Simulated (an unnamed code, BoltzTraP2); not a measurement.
# LiCuBr2 (invented, CuAu-ordered zincblende type): deformation potentials from strained cells

Wanted: volume and shear deformation potentials of LiCuBr2 (invented, CuAu-ordered zincblende type), with elastic constants from the same runs. The cell was relaxed beforehand at this level; its volume lies 10.4 % under that of the starting entry.

Method: DFT PBEsol, scalar-relativistic, plane waves, PAW, in the unnamed code.

### 1. Set-up

Symmetry: P-4m2, No. 115, tetragonal system. Conventional cell: a = 4.032 Å, b = 4.032 Å, c = 5.653 Å, α = 90.00°, β = 90.00°, γ = 90.00°. Li has 4 Br at 2.50 Å nearest. Nearest to Cu lie 4 Br at 2.43 Å. Nearest to Br lie 2 Cu at 2.43 Å and 2 Li at 2.50 Å. Farther neighbours and most contacts between anions are not listed.

### 2. Tight relaxation

The runs that follow take small differences, which need a base closer to rest than an ordinary relaxation gives.

File input.yaml:

```yaml
crystal:
  lattice:
    - [4.0320866553, 0.0, 0.0]
    - [0.0, 4.0320866553, 0.0]
    - [0.0, 0.0, 5.6528217924]
  atoms:
    - { symbol: Li, position: [0.0, 0.0, 0.0] }
    - { symbol: Cu, position: [0.5, 0.5, 0.5] }
    - { symbol: Br, position: [0.0, 0.5, 0.2610941392] }
    - { symbol: Br, position: [0.5, 0.0, 0.7389058608] }
kpoints:
  mp_grid: { grid: [8, 8, 6] }
hamiltonian:
  xc: pbesol
scf:
  occupations: { method: fixed }
output:
  forces: true
  stress: true
  eigenvalues: true
relax:
  adjacent_minimum: "off"
  f_tol: 0.001
  max_steps: 60
  cell: { stress_tol: 0.01 }
```

Launch:

```console
> dft run input.yaml --threads 2 --pin off --max-ram 5120MiB --backend cpu --events-out ev --progress --plain --runs-dir out
```

Numbers of over 12 decimals in the logs are rounded to 6 here.

The log of the run:

```text
Engine: dft, aarch64-unknown-linux-gnu
Pseudopotentials: kind: paw
Pseudopotential: Li, paw, valence charge 3, recommended cutoff 420 eV (normal), Li.paw
Pseudopotential: Cu, paw, valence charge 19, recommended cutoff 420 eV (normal), Cu.paw
Pseudopotential: Br, paw, valence charge 7, recommended cutoff 420 eV (normal), Br.paw
Functional definition: PBEsol
  exchange = pbesol_x
[...]
F+E_penalty+E_count = -12268.19571700 eV   max|allowed force component| = 3.538e-4 eV/Å   (the final SCF, on the basis selected at the relaxed cell)
  cell:  # Å, volume = 91.8884 Å³
    - [4.034569, 0.0, 0]
    - [0.0, 4.034569, 0.0]
    - [0, 0.0, 5.645032]
  atoms:
    - { symbol: Li, position: [0, 0.0, 0] }
    - { symbol: Cu, position: [0.5, 0.5, 0.500000] }
    - { symbol: Br, position: [0, 0.5, 0.261105] }
    - { symbol: Br, position: [0.5, 0.0, 0.738895] }
[key lines of the parts left out:]
SCF converged after 6 iterations
Free energy (F): -12268.195717 eV
Fermi energy:    4.691189 eV
P = ⅓ Tr σ = 0.0023 GPa (0.023 kbar)
```

Wall time 46 s (2 threads of Arm Neoverse N1, shared host); peak memory 0.4 GiB.

The steps of the relaxation:

```
step  energy less that of the first step (eV)  largest force component (eV/Å)  pressure (GPa)  volume (Å³)
   1                                   0.0000                          0.0008            0.00        91.90
   2                                   0.0000                          0.0003            0.00        91.90
   3                                   0.0000                          0.0004            0.00        91.89
  4*                                   0.0000                          0.0004            0.00        91.89
```

Relaxation steps marked * repeat the geometry before them on a plane-wave basis chosen anew for their cell, so energy and pressure can jump there.

Forces are held to the 8 operations that the run works with; a distortion that breaks them can't arise in this run.

```
conventional cell, symmetrised  before  after  change
                         a (Å)   4.032  4.035  +0.1 %
                         b (Å)   4.032  4.035  +0.1 %
                         c (Å)   5.653  5.645  -0.1 %
              volume (Å³/atom)   22.98  22.97  -0.0 %
```

The relaxed structure:

```xyz
4
Lattice="4.0346 0.0000 0.0000 0.0000 4.0346 0.0000 0.0000 0.0000 5.6450" Properties=species:S:1:pos:R:3 pbc="T T T"
Li    0.0000    0.0000    0.0000
Cu    2.0173    2.0173    2.8225
Br    0.0000    2.0173    1.4739
Br    2.0173    0.0000    4.1711
```

This step gave:

- free energy: -12268.1957 eV
- pressure: 0.002295 GPa
- energy per atom: -3067.0489 eV
- volume per atom: 22.97 Å³
- VBM k: 0, 0, 0
- CBM k: 0, 0, 0
- gap on the ground-state mesh: 1.656 eV
- direct gap on the ground-state mesh: 1.656 eV

### 3. Effective masses

The curvature is taken from levels at small steps around each extremum, in 13 directions and at two step lengths.

File input.yaml:

```yaml
crystal:
  lattice:
    - [4.0345694309, 0.0, 0.0]
    - [0.0, 4.0345694309, 0.0]
    - [0.0, 0.0, 5.6450320083]
  atoms:
    - { symbol: Li, position: [0.0, 0.0, 0.0] }
    - { symbol: Cu, position: [0.5, 0.5, 0.5] }
    - { symbol: Br, position: [0.0, 0.5, 0.2611053119] }
    - { symbol: Br, position: [0.5, 0.0, 0.7388946881] }
kpoints:
  mp_grid: { grid: [8, 8, 6] }
hamiltonian:
  xc: pbesol
scf:
  occupations: { method: gaussian, width: 0.01 }
  n_extra_bands: 10
output:
  eigenvalues: true
  eigenstates:
    kpoints:
      - [0.0, 0.0, 0.0]
      - [0.005136973, 0.0, 0.0]
      - [0.0, 0.005136973, 0.0]
      - [0.0, 0.0, 0.007187478]
      - [0.003632389, 0.003632389, 0.0]
      - [0.003632389, -0.003632389, 0.0]
      - [0.003632389, 0.0, 0.005082314]
      - [0.003632389, 0.0, -0.005082314]
      [... 98 more points cut here ...]
checkpoint:
  read: start.run
  write: ck
  compress: false
  write_wavefunctions: false
  write_every: 100000
```

The log of the run:

```text
Warning: checkpoint.read: basis.xc_grid differs: saved 2, current 1 (points along each axis for each point of the dense box; where the key is left out runs that use forces, runs that use the stress, dielectric runs by a finite field, finite-displacement phonons, runs of phonons.displacement_patterns under a GGA or a meta-GGA, phonons by method: dfpt, dielectric runs by the response, runs on support functions, runs on [...]
[...]
--- Band table (eV; the first three rows and the last of 60) ---
  k-point 0: bands = [... 14 lower, 3.6096, 4.5728, 4.6912, 4.6912, 6.3471, 7.9494, 9.8073, 11.1932, ... 6 higher]
  k-point 1: bands = [... 14 lower, 3.6023, 4.4745, 4.6499, 4.6499, 6.7508, 8.0731, 9.8019, 11.1313, ... 6 higher]
  k-point 2: bands = [... 14 lower, 3.5874, 4.3683, 4.5687, 4.5687, 7.5827, 8.3575, 9.6751, 11.0969, ... 6 higher]
  k-point 59: bands = [... 14 lower, 3.5289, 3.5757, 3.7473, 3.9388, 9.8355, 9.8355, 10.5431, 11.9175, ... 6 higher]
[key lines of the parts left out:]
SCF converged after 3 iterations
Free energy (F): -12268.195817 eV
Fermi energy:    5.519207 eV
```

Elapsed: 29 s, on 2 threads; peak memory 0.4 GiB.

This step gave:

| Quantity | Value |
| --- | --- |
| free energy | -12268.1958 eV |
| energy per atom | -3067.0490 eV |
| gap | 1.656 eV |
| least direct gap at the extrema | 1.656 eV |

Principal masses from central differences at 0.008 and 0.03 1/Å; none where several bands meet, where no mass tensor could be fitted or where the gap at the point is too small for a parabola. Band extrema:

```
      band  point  k1  k2  k3  valleys in the zone  degeneracy  E - E_VBM (eV)  direct gap there (eV)  m1 (m_e)  m2 (m_e)  m3 (m_e)  DOS mass of one valley (m_e)  conductivity mass (m_e)  non-parabolicity (1/eV)
conduction      Γ   0   0   0                    1           1           1.656                  1.656      0.27      0.27     0.285                         0.275                    0.275                        -
   valence      Γ   0   0   0                    1           2               0                  1.656         -         -         -                             -                        -                        -
```

The refined gap is 1.656 eV, within a few meV of the value on the ground-state mesh.

### 4. Strained cell: uniform, +0.5 %

Uniform scaling of the cell gives the volume potentials and the stiffness against it.

The cell differs from the one that the last finished run ended in (a 4.035 → 4.055 Å, b 4.035 → 4.055 Å, c 5.645 → 5.673 Å).

File input.yaml:

```yaml
crystal:
  lattice:
    - [4.0547422781, 0.0, 0.0]
    - [0.0, 4.0547422781, 0.0]
    - [0.0, 0.0, 5.6732571684]
  atoms:
    - { symbol: Li, position: [0.0, 0.0, 0.0] }
    - { symbol: Cu, position: [0.5, 0.5, 0.5] }
    - { symbol: Br, position: [0.0, 0.5, 0.2611053119] }
    - { symbol: Br, position: [0.5, 0.0, 0.7388946881] }
kpoints:
  mp_grid: { grid: [6, 6, 4] }
hamiltonian:
  xc: pbesol
scf:
  occupations: { method: gaussian, width: 0.01 }
  n_extra_bands: 8
output:
  forces: true
  stress: true
  eigenvalues: true
  eigenstates: { kpoints: [[0.0, 0.0, 0.0], [0.0, 0.0, 0.0]] }
  write_potential: true
  volumetric_format: npy
relax:
  adjacent_minimum: "off"
  f_tol: 0.002
  max_steps: 30
```

The log of the run:

```text
[...]
k-point 29: bands = [... 14 lower, 3.4160, 3.4591, 3.6361, 3.8186, 9.6774, 9.6774, 10.3460, 11.7269, ... 4 higher]
--- Relaxed structure (3 steps of the walk, 3 accepted, 0 SCFs on fresh bases) ---
  F+E_penalty+E_count = -12268.19319783 eV   max|allowed force component| = 2.062e-5 eV/Å
  atoms:
    - { symbol: Li, position: [0, 0.0, 0.0] }
    - { symbol: Cu, position: [0.5, 0.5, 0.500000] }
    - { symbol: Br, position: [0, 0.5, 0.262338] }
    - { symbol: Br, position: [0.5, 0.0, 0.737662] }
[key lines of the parts left out:]
SCF converged after 6 iterations
Free energy (F): -12268.193198 eV
Fermi energy:    5.360542 eV
P = ⅓ Tr σ = -0.4584 GPa (-4.584 kbar)
```

The job ended after 20 s (2 threads; peak memory 0.37 GiB; 40 s of CPU time).

Step by step:

```
step  energy less that of the first step (eV)  largest force component (eV/Å)
   1                                   0.0000                          0.0399
   2                                  -0.0003                          0.0098
   3                                  -0.0003                          0.0000
```

Forces are held to the 8 operations that the run works with; a distortion that breaks them can't arise in this run.

Final coordinates:

```xyz
4
Lattice="4.0547 0.0000 0.0000 0.0000 4.0547 0.0000 0.0000 0.0000 5.6733" Properties=species:S:1:pos:R:3 pbc="T T T"
Li    0.0000    0.0000    0.0000
Cu    2.0274    2.0274    2.8366
Br    0.0000    2.0274    1.4883
Br    2.0274    0.0000    4.1849
```

From the run's Fermi level; bands 1 to 18 are filled. Levels at the listed points:

```
k1  k2  k3  band 16 (eV)  band 17 (eV)  band 18 (eV)  band 19 (eV)  band 20 (eV)  band 21 (eV)
 0   0   0       -0.9181       -0.8108       -0.8108        0.8107         2.455         4.281
 0   0   0       -0.9181       -0.8108       -0.8108        0.8107         2.455         4.281
```

The pressure is -0.46 GPa.

### 5. Strained cell: uniform, -0.5 %

The same strain reversed: the difference of the two runs gives the linear term.

The cell differs from the one that the last finished run ended in (a 4.055 → 4.014 Å, b 4.055 → 4.014 Å, c 5.673 → 5.617 Å).

Edit input.yaml of step 4 so:

```diff
@@ -2,5 +2,5 @@
   lattice:
-    - [4.0547422781, 0.0, 0.0]
-    - [0.0, 4.0547422781, 0.0]
-    - [0.0, 0.0, 5.6732571684]
+    - [4.0143965837, 0.0, 0.0]
+    - [0.0, 4.0143965837, 0.0]
+    - [0.0, 0.0, 5.6168068483]
   atoms:
```

The log of the run:

```text
[...]
Crystal: 4 atoms, lattice volume = 90.517 Å³
Basis set: ecut = 420 eV, 1763 PW (Γ), exchange–correlation on 54×54×80 points (8 copies of the dense FFT grid, shifted against one another)
Bands: 26, of which v1, the nominal top of the filled ones, is band 18 counted from 1 (17 counted from 0)
Symmetry: 8 space group operations
[...]
k-point 29: bands = [... 14 lower, 3.6450, 3.6957, 3.8617, 4.0624, 9.9966, 9.9966, 10.7433, 12.1115, ... 4 higher]
--- Relaxed structure (4 steps of the walk, 4 accepted, 0 SCFs on fresh bases) ---
  F+E_penalty+E_count = -12268.19305842 eV   max|allowed force component| = 1.032e-5 eV/Å
  atoms:
    - { symbol: Li, position: [0, 0.0, 0.0] }
    - { symbol: Cu, position: [0.5, 0.5, 0.5] }
    - { symbol: Br, position: [0, 0.5, 0.259825] }
    - { symbol: Br, position: [0.5, 0.0, 0.740175] }
[key lines of the parts left out:]
SCF converged after 2 iterations
Free energy (F): -12268.193058 eV
Fermi energy:    5.681647 eV
P = ⅓ Tr σ = 0.5018 GPa (5.018 kbar)
```

It took 23 s on 2 threads; peak memory 0.36 GiB.

Step by step:

```
step  energy less that of the first step (eV)  largest force component (eV/Å)
   1                                   0.0000                          0.0448
   2                                  -0.0003                          0.0116
   3                                  -0.0003                          0.0000
   4                                  -0.0003                          0.0000
```

Forces are held to the 8 operations that the run works with; a distortion that breaks them can't arise in this run.

The relaxed structure:

```
Li Cu Br
1.0
     4.01440    0.00000    0.00000
     0.00000    4.01440    0.00000
     0.00000    0.00000    5.61681
Li Cu Br
1 1 2
Direct
  0.00000 0.00000 0.00000
  0.50000 0.50000 0.50000
  0.00000 0.50000 0.25982
  0.50000 0.00000 0.74018
```

From the run's Fermi level; bands 1 to 18 are filled. Levels at the listed points:

```
k1  k2  k3  band 16 (eV)  band 17 (eV)  band 18 (eV)  band 19 (eV)  band 20 (eV)  band 21 (eV)
 0   0   0        -0.976       -0.8451       -0.8451         0.845         2.405         4.295
 0   0   0        -0.976       -0.8451       -0.8451         0.845         2.405         4.295
```

The pressure is 0.50 GPa.

### 6. Strained cell: along x, +0.5 %

A stretch along x gives the potentials and stresses for that axis.

The cell differs from the one that the last finished run ended in (a 4.014 → 4.055 Å, b 4.014 → 4.035 Å, c 5.617 → 5.645 Å).

Edit input.yaml of step 5 so:

```diff
@@ -2,5 +2,5 @@
   lattice:
-    - [4.0143965837, 0.0, 0.0]
-    - [0.0, 4.0143965837, 0.0]
-    - [0.0, 0.0, 5.6168068483]
+    - [4.0547422781, 0.0, 0.0]
+    - [0.0, 4.0345694309, 0.0]
+    - [0.0, 0.0, 5.6450320083]
   atoms:
```

The log of the run:

```text
[...]
Crystal: 4 atoms, lattice volume = 92.348 Å³
Basis set: ecut = 420 eV, 1843 PW (Γ), exchange–correlation on 60×54×80 points (8 copies of the dense FFT grid, shifted against one another)
Bands: 26, of which v1, the nominal top of the filled ones, is band 18 counted from 1 (17 counted from 0)
Symmetry: 4 space group operations
[...]
k-point 47: bands = [... 14 lower, 3.4937, 3.5350, 3.7103, 3.8993, 9.7865, 9.7940, 10.4813, 11.8676, ... 4 higher]
--- Relaxed structure (5 steps of the walk, 5 accepted, 0 SCFs on fresh bases) ---
  F+E_penalty+E_count = -12268.19485058 eV   max|allowed force component| = 2.217e-5 eV/Å
  atoms:
    - { symbol: Li, position: [0.0, 0.0, -0.000474251] }
    - { symbol: Cu, position: [0.5, 0.5, 0.499287] }
    - { symbol: Br, position: [0.0, 0.5, 0.262074] }
    - { symbol: Br, position: [0.5, 0.0, 0.739113] }
[key lines of the parts left out:]
SCF converged after 4 iterations
Free energy (F): -12268.194851 eV
Fermi energy:    5.465584 eV
P = ⅓ Tr σ = -0.1575 GPa (-1.575 kbar)
```

The job ended after 48 s (2 threads; peak memory 0.4 GiB; 94 s of CPU time).

The steps of the relaxation:

```
step  energy less that of the first step (eV)  largest force component (eV/Å)
   1                                   0.0000                          0.0276
   2                                  -0.0001                          0.0156
   3                                  -0.0001                          0.0062
   4                                  -0.0001                          0.0020
   5                                  -0.0001                          0.0000
```

The run keeps the 4 symmetry operations that it works with, so distortions that break them were not tested.

Final coordinates:

```cif
data_structure
_symmetry_space_group_name_H-M 'P 1'
_symmetry_Int_Tables_number 1
_cell_length_a 4.0547
_cell_length_b 4.0346
_cell_length_c 5.6450
_cell_angle_alpha 90.000
_cell_angle_beta 90.000
_cell_angle_gamma 90.000
_cell_volume 92.35
loop_
_atom_site_label
_atom_site_type_symbol
_atom_site_fract_x
_atom_site_fract_y
_atom_site_fract_z
_atom_site_occupancy
Li1 Li 0.00000 0.00000 0.99953 1
Cu2 Cu 0.50000 0.50000 0.49929 1
Br3 Br 0.00000 0.50000 0.26207 1
Br4 Br 0.50000 0.00000 0.73911 1
```

From the run's Fermi level; bands 1 to 18 are filled. Levels at the listed points:

```
k1  k2  k3  band 16 (eV)  band 17 (eV)  band 18 (eV)  band 19 (eV)  band 20 (eV)  band 21 (eV)
 0   0   0        -0.935       -0.8261       -0.8208        0.8208         2.434         4.276
 0   0   0        -0.935       -0.8261       -0.8208        0.8208         2.434         4.276
```

First to last step the energy falls by 0.000 eV; the largest move, 0.005 Å, is that of Br3.

### 7. Strained cell: along x, -0.5 %

The same strain reversed: the difference of the two runs gives the linear term.

The cell differs from the one that the last finished run ended in (a 4.055 → 4.014 Å).

Edit input.yaml of step 6 so:

```diff
@@ -2,3 +2,3 @@
   lattice:
-    - [4.0547422781, 0.0, 0.0]
+    - [4.0143965837, 0.0, 0.0]
     - [0.0, 4.0345694309, 0.0]
```

The log of the run:

```text
[...]
Crystal: 4 atoms, lattice volume = 91.429 Å³
Basis set: ecut = 420 eV, 1803 PW (Γ), exchange–correlation on 54×54×80 points (8 copies of the dense FFT grid, shifted against one another)
Bands: 26, of which v1, the nominal top of the filled ones, is band 18 counted from 1 (17 counted from 0)
Symmetry: 4 space group operations
[...]
k-point 47: bands = [... 14 lower, 3.5733, 3.6181, 3.7859, 3.9796, 9.8764, 9.8843, 10.6031, 11.9607, ... 4 higher]
--- Relaxed structure (5 steps of the walk, 5 accepted, 0 SCFs on fresh bases) ---
  F+E_penalty+E_count = -12268.19481598 eV   max|allowed force component| = 7.641e-5 eV/Å
  atoms:
    - { symbol: Li, position: [0.0, 0.0, 0.000485047] }
    - { symbol: Cu, position: [0.5, 0.5, 0.500732] }
    - { symbol: Br, position: [0.0, 0.5, 0.260066] }
    - { symbol: Br, position: [0.5, 0.0, 0.738717] }
[key lines of the parts left out:]
SCF converged after 4 iterations
Free energy (F): -12268.194816 eV
Fermi energy:    5.575616 eV
P = ⅓ Tr σ = 0.1684 GPa (1.684 kbar)
```

Wall time 49 s (2 threads); peak memory 0.4 GiB; 97 s of CPU time.

The steps of the relaxation:

```
step  energy less that of the first step (eV)  largest force component (eV/Å)
   1                                   0.0000                          0.0314
   2                                  -0.0001                          0.0169
   3                                  -0.0001                          0.0071
   4                                  -0.0002                          0.0020
   5                                  -0.0002                          0.0001
```

Forces are held to the 4 operations that the run works with; a distortion that breaks them can't arise in this run.

Final coordinates:

```xyz
4
Lattice="4.0144 0.0000 0.0000 0.0000 4.0346 0.0000 0.0000 0.0000 5.6450" Properties=species:S:1:pos:R:3 pbc="T T T"
Li    0.0000    0.0000    0.0027
Cu    2.0072    2.0173    2.8266
Br    0.0000    2.0173    1.4681
Br    2.0072    0.0000    4.1701
```

From the run's Fermi level; bands 1 to 18 are filled. Levels at the listed points:

```
k1  k2  k3  band 16 (eV)  band 17 (eV)  band 18 (eV)  band 19 (eV)  band 20 (eV)  band 21 (eV)
 0   0   0       -0.9603       -0.8368       -0.8318        0.8318         2.423         4.299
 0   0   0       -0.9603       -0.8368       -0.8318        0.8318         2.423         4.299
```

(Continued in part 2 of 2.)

[Launcher and loader lines and one remark on files are left out of these logs.]

[Logs are printed without paths, hosts, clocks, repeated set-up lines and the standing remarks that a program may print on its own settings, such as how far it seeks lower states.]

[Hosts, paths, dates, database ids (printed as entryN), source tags and the programs' standing remarks are cut or masked in the printed files.]
